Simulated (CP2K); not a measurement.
# Core excitations of carbonyl fluoride

Aim: the absorption lines of gas-phase carbonyl fluoride (C K and F K edges), atom by atom, and how they depend on functional, basis and the core-level correction.

Method: linear-response TDDFT with core-valence separation, all-electron GAPW, in CP2K 2026.2.

### 1. The starting structure

Bond lengths: O1–C2 1.220 Å, C2–F3 1.336 Å, C2–F4 1.336 Å. Angles: O1–C2–F3 119.9°, O1–C2–F4 119.9°, F3–C2–F4 120.2°.

### 2. Relaxing the start structure

The start structure is a rough guess, built from the bonding pattern.

The input, run.inp:

```
&GLOBAL
  PROJECT mol
  RUN_TYPE GEO_OPT
  PRINT_LEVEL LOW
  PREFERRED_DIAG_LIBRARY SCALAPACK
&END GLOBAL
&MOTION
  &GEO_OPT
    OPTIMIZER BFGS
    MAX_ITER 60
    MAX_FORCE 6.0E-4
    MAX_DR 6.0E-3
    RMS_DR 3.0E-3
  &END GEO_OPT
&END MOTION
&FORCE_EVAL
  &DFT
    BASIS_SET_FILE_NAME BASIS_MOLOPT_UZH
    POTENTIAL_FILE_NAME POTENTIAL_UZH
    CHARGE 0
    &MGRID
      CUTOFF 320
      REL_CUTOFF 40
    &END MGRID
    &SCF
      EPS_SCF 1.0E-6
      MAX_SCF 60
    &END SCF
    &XC
      &XC_FUNCTIONAL PBE
      &END XC_FUNCTIONAL
    &END XC
  &END DFT
  &SUBSYS
    &CELL
      ABC 10 10 10
      PERIODIC XYZ
    &END CELL
    &TOPOLOGY
      &CENTER_COORDINATES
      &END CENTER_COORDINATES
    &END TOPOLOGY
    &COORD
      O    -0.152500    1.225500   -0.178200
      C    -0.003400    0.027300   -0.004000
      F     1.108700   -0.574500   -0.434100
      F    -0.952800   -0.678300    0.616300
    &END COORD
    &KIND O
      BASIS_SET TZV2P-MOLOPT-PBE-GTH-q6
      POTENTIAL GTH-PBE-q6
    &END KIND
    &KIND C
      BASIS_SET TZV2P-MOLOPT-PBE-GTH-q4
      POTENTIAL GTH-PBE-q4
    &END KIND
    &KIND F
      BASIS_SET TZV2P-MOLOPT-PBE-GTH-q7
      POTENTIAL GTH-PBE-q7
    &END KIND
  &END SUBSYS
&END FORCE_EVAL
```

Launch:

```sh
$ OMP_NUM_THREADS=2 cp2k.psmp -i run.inp -o run.out
```

Numbers of over 12 decimals in the logs are rounded to 6 here.

The program printed:

```text
 [... set-up and first SCF ...]
    14 DIIS/Diag.  0.73E-06    0.3     0.00000031       -70.1899933739 -2.67E-11
  *** SCF run converged in    14 steps ***
  Electronic density on regular grids:        -23.9999992343        0.0000007657
  Core density on regular grids:               23.9999999994       -0.0000000006
  Total charge density on r-space grids:        0.0000007651
  Total charge density g-space grids:           0.0000007651
  Overlap energy of the core charge distribution:               3.58486e-07
[...]
Total charge density on r-space grids:        0.0000016974
  Total charge density g-space grids:           0.0000016974
  Overlap energy of the core charge distribution:               8.44433e-07
  Self energy of the core charge distribution:               -183.579943
  Core Hamiltonian energy:                                     52.094241
  Hartree energy:                                              75.778269
  Exchange-correlation energy:                                -14.493618
  Total energy:                                               -70.201050
 ENERGY| Total FORCE_EVAL ( QS ) energy [hartree]            -70.201050
```

Wall time 83 s (2 threads of Arm Neoverse V1, shared host); peak memory 0.59 GiB.

The optimisation converged. Bond lengths (Å): O1–C2 1.187, C2–F3 1.342, C2–F4 1.342.

### 3. C K edge, PBEh(45%), aug-cc-pVTZ

One atom of each bonding pattern is excited: C2 (bonded to 2 F and O).

The input, run.inp:

```
&GLOBAL
  PROJECT mol
  RUN_TYPE ENERGY
  PRINT_LEVEL LOW
  PREFERRED_DIAG_LIBRARY SCALAPACK
&END GLOBAL
&FORCE_EVAL
  &DFT
    BASIS_SET_FILE_NAME EMSL_BASIS_SETS
    POTENTIAL_FILE_NAME POTENTIAL
    AUTO_BASIS RI_XAS MEDIUM
    CHARGE 0
    &MGRID
      CUTOFF 300
      REL_CUTOFF 50
      NGRIDS 5
    &END MGRID
    &QS
      METHOD GAPW
    &END QS
    &POISSON
      PERIODIC NONE
      PSOLVER WAVELET
    &END POISSON
    &SCF
      SCF_GUESS ATOMIC
      EPS_SCF 1.0E-07
      MAX_SCF 60
    &END SCF
    &XC
      &XC_FUNCTIONAL
        &HYB_GGA_XC_PBEH
          _BETA 0.45
        &END HYB_GGA_XC_PBEH
      &END XC_FUNCTIONAL
      &HF
        FRACTION 0.45
        &MEMORY
          MAX_MEMORY 3000
        &END MEMORY
      &END HF
    &END XC
    &XAS_TDP
      &DONOR_STATES
        DEFINE_EXCITED BY_INDEX
        ATOM_LIST 2
        STATE_TYPES 1s
        N_SEARCH 4
        LOCALIZE
      &END DONOR_STATES
      TAMM_DANCOFF T
      N_EXCITED 30
      GRID C 150 200
      &KERNEL
        RI_REGION 3
        &XC_FUNCTIONAL
          &HYB_GGA_XC_PBEH
            _BETA 0.45
          &END HYB_GGA_XC_PBEH
        &END XC_FUNCTIONAL
        &EXACT_EXCHANGE
          FRACTION 0.45
        &END EXACT_EXCHANGE
      &END KERNEL
    &END XAS_TDP
    &LOCALIZE
    &END LOCALIZE
  &END DFT
  &SUBSYS
    &CELL
      ABC 10 10 10
      PERIODIC NONE
    &END CELL
    &TOPOLOGY
      &CENTER_COORDINATES
      &END CENTER_COORDINATES
    &END TOPOLOGY
    &COORD
      O    -0.190915    1.256660   -0.198002
      C    -0.014126    0.097342   -0.015525
      F     1.046076   -0.618361   -0.422345
      F    -0.841036   -0.735641    0.635873
    &END COORD
    &KIND O
      BASIS_SET aug-cc-pVTZ
      POTENTIAL ALL
    &END KIND
    &KIND C
      BASIS_SET aug-cc-pVTZ
      POTENTIAL ALL
    &END KIND
    &KIND F
      BASIS_SET aug-cc-pVTZ
      POTENTIAL ALL
    &END KIND
  &END SUBSYS
&END FORCE_EVAL
```

The program printed:

```text
[banner, memory and clock lines left out]
 [... set-up lines ...]
 [... banner ...]
 TOTAL NUMBERS AND MAXIMUM NUMBERS
  Total number of            - Atomic kinds:                                   3
                             - Atoms:                                          4
                             - Shell sets:                                    52
                             - Shells:                                        56
                             - Primitive Cartesian functions:                 88
                             - Cartesian basis functions:                    220
                             - Spherical basis functions:                    184
  Maximum angular momentum of the orbital basis functions:                     3
 SCF PARAMETERS         Density guess:                                    ATOMIC
                        max_scf:                                              60
                        max_scf_history:                                       0
                        max_diis:                                              4
                        eps_scf:                                        1.00E-07
                        eps_scf_history:                                0.00E+00
                        eps_diis:                                       1.00E-01
                        eps_eigval:                                     1.00E-05
                        level_shift [a.u.]:                             0.000000
                        Mixing method:                           DIRECT_P_MIXING
                        No outer SCF
 Extrapolation method: initial_guess
 Number of electrons:                                                         32
 Number of occupied orbitals:                                                 16
 Number of molecular orbitals:                                                16
 Number of orbital functions:                                                184
 Number of independent orbital functions:                                    184
 SCF WAVEFUNCTION OPTIMIZATION
  Step     Update method      Time    Convergence         Total energy    Change
     1 P_Mix/Diag. 0.40E+00   14.4     0.29705080      -313.4453293563 -3.13E+02
     2 P_Mix/Diag. 0.40E+00    1.6     0.16284761      -313.1175061697  3.28E-01
     3 P_Mix/Diag. 0.40E+00    1.6     0.10274610      -312.9712250387  1.46E-01
     4 P_Mix/Diag. 0.40E+00    1.5     0.06518544      -312.9029787722  6.82E-02
     5 DIIS/Diag.  0.84E-02    1.5     0.04412940      -312.8693080290  3.37E-02
     6 DIIS/Diag.  0.52E-02    1.5     0.00063380      -312.8296807670  3.96E-02
     7 DIIS/Diag.  0.63E-02    1.5     0.00014001      -312.8296563398  2.44E-05
     8 DIIS/Diag.  0.64E-02    1.5     0.00554110      -312.8296609964 -4.66E-06
     9 DIIS/Diag.  0.23E-02    1.5     0.00116442      -312.8297424895 -8.15E-05
    10 DIIS/Diag.  0.40E-03    1.5     0.00009422      -312.8297518827 -9.39E-06
    11 DIIS/Diag.  0.36E-03    1.5     0.00004423      -312.8297518930 -1.03E-08
    12 DIIS/Diag.  0.60E-04    1.5     0.00000708      -312.8297519434 -5.03E-08
    13 DIIS/Diag.  0.23E-04    1.5     0.00000333      -312.8297519446 -1.20E-09
    14 DIIS/Diag.  0.64E-05    1.5     0.00000083      -312.8297519448 -2.86E-10
    15 DIIS/Diag.  0.13E-05    1.5     0.00000034      -312.8297519449 -1.86E-11
    16 DIIS/Diag.  0.86E-06    1.5     0.00000015      -312.8297519449 -1.88E-12
    17 DIIS/Diag.  0.34E-06    1.6     0.00000004      -312.8297519449  6.82E-13
  *** SCF run converged in    17 steps ***
  Electronic density on regular grids:        -23.8402972654        8.1597027346
  Core density on regular grids:               32.0000000000        0.0000000000
  Hard and soft densities (Lebedev):         -145.0877403690     -136.9280377817
  Total Rho_soft + Rho1_hard - Rho1_soft      -31.9999998528
  Total charge density (r-space):               0.0000001472
  Total Rho_soft + Rho0_soft (g-space):        -0.0000001121
  Overlap energy of the core charge distribution:               3.4152e-06
  Self energy of the core charge distribution:               -311.149646
  Core Hamiltonian energy:                                    -23.408723
  Hartree energy:                                              49.212750
  Exchange-correlation energy:                                 -8.226768
  Hartree-Fock Exchange energy:                               -15.057504
  GAPW| Exc from hard and soft atomic rho1:                   -11.287010
  GAPW| local Eh = 1 center integrals:                          7.087147
  Total energy:                                              -312.829752
  !===========================================================================!
  !                              XAS TDP                                      !
  !    Starting TDDFPT driven X-rays absorption spectroscopy calculations     !
  !===========================================================================!
  # Create and initialize the XAS_TDP environment
 LOCALIZE| The spread relative to a set of orbitals is computed
 LOCALIZE| Orbitals to be localized: Those with index between          1 and        4
 LOCALIZE| Spread defined by the Berry phase operator
 LOCALIZE| Optimal unitary transformation generated by Jacobi algorithm
  XAS_TDP| Reference calculation: Restricted Closed-Shell Kohn-Sham
  XAS_TDP| Tamm-Dancoff Approximation (TDA): On
  XAS_TDP| Transition Dipole Representation: VELOCITY
  XAS_TDP| EPS_PGF_XAS: 1.0E-05 (= EPS_PGF_ORB)
  XAS_TDP| EPS_FILTER: 1.0E-10
  XAS_TDP| Radial Grid(s) Info: Kind,  na,  nr
                                   C, 150, 200
  XAS_TDP| RI Region's Radius:  3.00 Ang
  XAS_TDP| XC Kernel Functional(s) used for the kernel:
 [... set-up lines ...]
  XAS_TDP| Exact Exchange Kernel: Yes
  EXACT_EXCHANGE| Scale: 0.450
  EXACT_EXCHANGE| Potential : Coulomb
  EXACT_EXCHANGE| EPS_SCREENING: 1.0E-08
  XAS_TDP| Overlap matrix occupation:  1.00
  # Localizing core orbitals for better identification
    Spread Functional     sum_in -w_i ln(|z_in|^2)    sum_in w_i(1-|z_in|^2)
                          sum_in w_i(1-|z_in|^2)/n
    Initial Spread (Berry) :                 0.2496126309        0.2492922509
                                             0.0623230627
    Localization by iterative Jacobi rotation
    Localization  for spin   1 converged in      1 iterations
    Spread Functional     sum_in -w_i ln(|z_in|^2)    sum_in w_i(1-|z_in|^2)
                          sum_in w_i(1-|z_in|^2)/n
    Total Spread (Berry) :                   0.2356449469        0.2353494059
                                             0.0588373515
  # Diagonalize localized MOs wrt the KS matrix in the subspace of each excited
    atom for better donor state identification.
  # Assign the relevant subset of the    4  lowest energy MOs to excited atoms
                    Associated    Associated        Distance to   MO spread (Ang^2)
  Spin  MO index    atom index     atom kind    MO center (Ang)   -w_i ln(|z_ij|^2)
     1         4             2             C          1.344E-04           2.756E-02
  # Integrating the xc kernel on the atomic grids ...
      Excited atom, natoms in RI_REGION:
                 2                    4
  # Computing the RI 3-center Coulomb integrals ...
  # Computing the RI 3-center Exchange integrals for batch    1(/   1) of 1 atoms of kind: C
  # Start of calculations for donor state of type 1s for atom   2 of kind C
    The following localized MO(s) have been associated with the donor state(s)
    based on the overlap with the components of a minimal STO basis:
                                             Spin   MO index     overlap(sum)
                                                1          4          1.00492
    The next best overlap for spin 1 is 0.00000 for MO with index    1
    Mulliken population analysis retricted to the associated MO(s) yields:
                                                  Spin  MO index     charge
                                                     1         4      1.006
    Calculations done:
    First singlet XAS excitation energy (eV):                285.627620
  !===========================================================================!
  !     End of TDDFPT driven X-rays absorption spectroscopy calculations      !
  !===========================================================================!
 ENERGY| Total FORCE_EVAL ( QS ) energy [hartree]           -312.829752
```

It took 46 s on 2 threads; peak memory 1.8 GiB.

184 basis functions. The leading line of an atom is its first one with 35 % of the strongest within 2.5 eV of its lowest line over the strength cut. The first lines with a strength over 0.0015, states within 0.01 eV together:

```
                    atom  energy (eV)  states  strength, one atom
C2 (bonded to 2 F and O)       285.63       1              0.0901
                               289.54       1              0.0154
                               292.17       1              0.0966
                               292.74       2              0.0139
                               293.12       2              0.0089
                               295.29       1              0.0061
                               295.58       1              0.0072
```

On this uncorrected scale the thresholds (GW2X ionisation energy less its shift, from the run below) lie at C2 293.5 eV; lines above them are discretised continuum.

Broadened with Gaussians of full width 0.5 eV, alike atoms added (oscillator strength per eV; rows of zeros left out):

| E (eV) | sum |
| --- | --- |
| 285.00 | 0.002 |
| 285.25 | 0.035 |
| 285.50 | 0.140 |
| 285.75 | 0.143 |
| 286.00 | 0.037 |
| 286.25 | 0.002 |
| 289.00 | 0.001 |
| 289.25 | 0.011 |
| 289.50 | 0.028 |
| 289.75 | 0.018 |
| 290.00 | 0.003 |
| 291.50 | 0.001 |
| 291.75 | 0.026 |
| 292.00 | 0.131 |
| 292.25 | 0.171 |
| 292.50 | 0.070 |
| 292.75 | 0.034 |
| 293.00 | 0.027 |
| 293.25 | 0.015 |
| 293.50 | 0.003 |
| 294.75 | 0.001 |
| 295.00 | 0.005 |
| 295.25 | 0.015 |
| 295.50 | 0.020 |
| 295.75 | 0.011 |
| 296.00 | 0.002 |
| 296.75 | 0.002 |
| 297.00 | 0.009 |
| 297.25 | 0.017 |
| 297.50 | 0.013 |
| 297.75 | 0.005 |
| 298.00 | 0.003 |
| 298.25 | 0.001 |
| 298.50 | 0.004 |
| 298.75 | 0.014 |
| 299.00 | 0.020 |
| 299.25 | 0.013 |
| 299.50 | 0.004 |

### 4. GW2X correction, C K edge

Changed: GW2X switched on. The orbitals of the earlier run with this functional and basis are copied in, so most of the SCF is skipped.

Edit run.inp of step 3 so:

```diff
@@ -25,3 +25,3 @@
     &SCF
-      SCF_GUESS ATOMIC
+      SCF_GUESS RESTART
       EPS_SCF 1.0E-07
@@ -64,2 +64,4 @@
       &END KERNEL
+      &GW2X
+      &END GW2X
     &END XAS_TDP
```

The program printed:

```text
 [... SCF ...]
 Total energy:                                              -312.829752
 [...]
  # Start of calculations for donor state of type 1s for atom   2 of kind C
    The following localized MO(s) have been associated with the donor state(s)
    based on the overlap with the components of a minimal STO basis:
                                             Spin   MO index     overlap(sum)
                                                1          4          1.00492
    The next best overlap for spin 1 is 0.00000 for MO with index    1
    Mulliken population analysis retricted to the associated MO(s) yields:
                                                  Spin  MO index     charge
                                                     1         4      1.006
    - GW2X correction for donor MO with spin  1 and MO index    4:
                             iteration                convergence (eV)
                                     1                        1.341469
                                     2                        9.574307
                                     3                        1.705418
                                     4                        0.024325
                                     5                        0.000026
      Final GW2X shift for this donor MO (eV):   6.412321
    Calculations done:
    First singlet XAS excitation energy (eV):                292.039944
    Ionization potentials for XPS (GW2X):                    299.875465
  !===========================================================================!
  !     End of TDDFPT driven X-rays absorption spectroscopy calculations      !
  !===========================================================================!
 ENERGY| Total FORCE_EVAL ( QS ) energy [hartree]           -311.719591
```

Wall time 23 s (2 threads); peak memory 2 GiB.

The closing ENERGY line (-311.720 Ha) differs from the SCF total energy (-312.830 Ha); it is printed after the GW2X step and isn't used here.

Against PBEh(45%) in aug-cc-pVTZ, the leading line moves by +6.41 eV, to 292.04 eV.

| atom | GW2X shift (eV) | core ionisation energy (eV) | leading line (eV) | term value (eV) |
| --- | --- | --- | --- | --- |
| C2 | 6.41 | 299.88 | 292.04 | 7.84 |

### 5. F K edge, PBEh(45%), aug-cc-pVTZ

One atom of each bonding pattern is excited: F3 (bonded to C), counted 2 times.

Edit run.inp of step 4 so:

```diff
@@ -45,3 +45,3 @@
         DEFINE_EXCITED BY_INDEX
-        ATOM_LIST 2
+        ATOM_LIST 3
         STATE_TYPES 1s
@@ -52,3 +52,3 @@
       N_EXCITED 30
-      GRID C 150 200
+      GRID F 150 200
       &KERNEL
@@ -64,4 +64,2 @@
       &END KERNEL
-      &GW2X
-      &END GW2X
     &END XAS_TDP
```

The program printed:

```text
 [... SCF ...]
 Total energy:                                              -312.829752
 [...]
  # Start of calculations for donor state of type 1s for atom   3 of kind F
    The following localized MO(s) have been associated with the donor state(s)
    based on the overlap with the components of a minimal STO basis:
                                             Spin   MO index     overlap(sum)
                                                1          1          0.99909
    The next best overlap for spin 1 is 0.00000 for MO with index    1
    Mulliken population analysis retricted to the associated MO(s) yields:
                                                  Spin  MO index     charge
                                                     1         1      1.000
    Calculations done:
    First singlet XAS excitation energy (eV):                683.091519
  !===========================================================================!
  !     End of TDDFPT driven X-rays absorption spectroscopy calculations      !
  !===========================================================================!
 ENERGY| Total FORCE_EVAL ( QS ) energy [hartree]           -312.829752
```

Run time: 21 s. Hardware: 2 threads; peak memory 1.8 GiB; 36 s of CPU time.

184 basis functions. The leading line of an atom is its first one with 35 % of the strongest within 2.5 eV of its lowest line over the strength cut. The first lines with a strength over 0.0015, states within 0.01 eV together:

| atom | energy (eV) | states | strength, one atom |
| --- | --- | --- | --- |
| F3 (bonded to C), 2 alike | 683.09 | 1 | 0.0137 |
|  | 683.73 | 1 | 0.0296 |
|  | 686.36 | 1 | 0.0154 |
|  | 687.18 | 1 | 0.0040 |
|  | 689.39 | 1 | 0.0030 |
|  | 689.57 | 1 | 0.0044 |
|  | 690.57 | 1 | 0.0104 |

On this uncorrected scale the thresholds (GW2X ionisation energy less its shift, from the run below) lie at F3 687.7 eV; lines above them are discretised continuum.

Broadened with Gaussians of full width 0.5 eV, alike atoms added (oscillator strength per eV; rows of zeros left out):

| E (eV) | sum |
| --- | --- |
| 682.50 | 0.001 |
| 682.75 | 0.014 |
| 683.00 | 0.047 |
| 683.25 | 0.048 |
| 683.50 | 0.070 |
| 683.75 | 0.111 |
| 684.00 | 0.050 |
| 684.25 | 0.006 |
| 685.75 | 0.001 |
| 686.00 | 0.014 |
| 686.25 | 0.050 |
| 686.50 | 0.046 |
| 686.75 | 0.014 |
| 687.00 | 0.016 |
| 687.25 | 0.021 |
| 687.50 | 0.010 |
| 687.75 | 0.002 |
| 689.00 | 0.003 |
| 689.25 | 0.014 |
| 689.50 | 0.026 |
| 689.75 | 0.015 |
| 690.00 | 0.006 |
| 690.25 | 0.015 |
| 690.50 | 0.038 |
| 690.75 | 0.028 |
| 691.00 | 0.012 |
| 691.25 | 0.016 |
| 691.50 | 0.020 |
| 691.75 | 0.018 |
| 692.00 | 0.008 |
| 692.25 | 0.004 |
| 692.50 | 0.003 |
| 692.75 | 0.003 |
| 693.00 | 0.003 |
| 693.25 | 0.005 |
| 693.50 | 0.007 |
| 693.75 | 0.004 |
| 694.00 | 0.002 |
| 694.25 | 0.002 |
| 694.50 | 0.004 |
| 694.75 | 0.002 |
| 696.00 | 0.002 |
| 696.25 | 0.015 |
| 696.50 | 0.034 |
| 696.75 | 0.019 |
| 697.00 | 0.004 |

(Continued in part 2 of 3.)

[Banner, clock and machine lines of the logs are left out without a mark of their own.]

[Logs are printed without paths, hosts, clocks, repeated set-up lines and the standing remarks that a program may print on its own settings, such as how far it seeks lower states.]

[Hosts, paths, dates, database ids (printed as entryN), source tags and the programs' standing remarks are cut or masked in the printed files.]
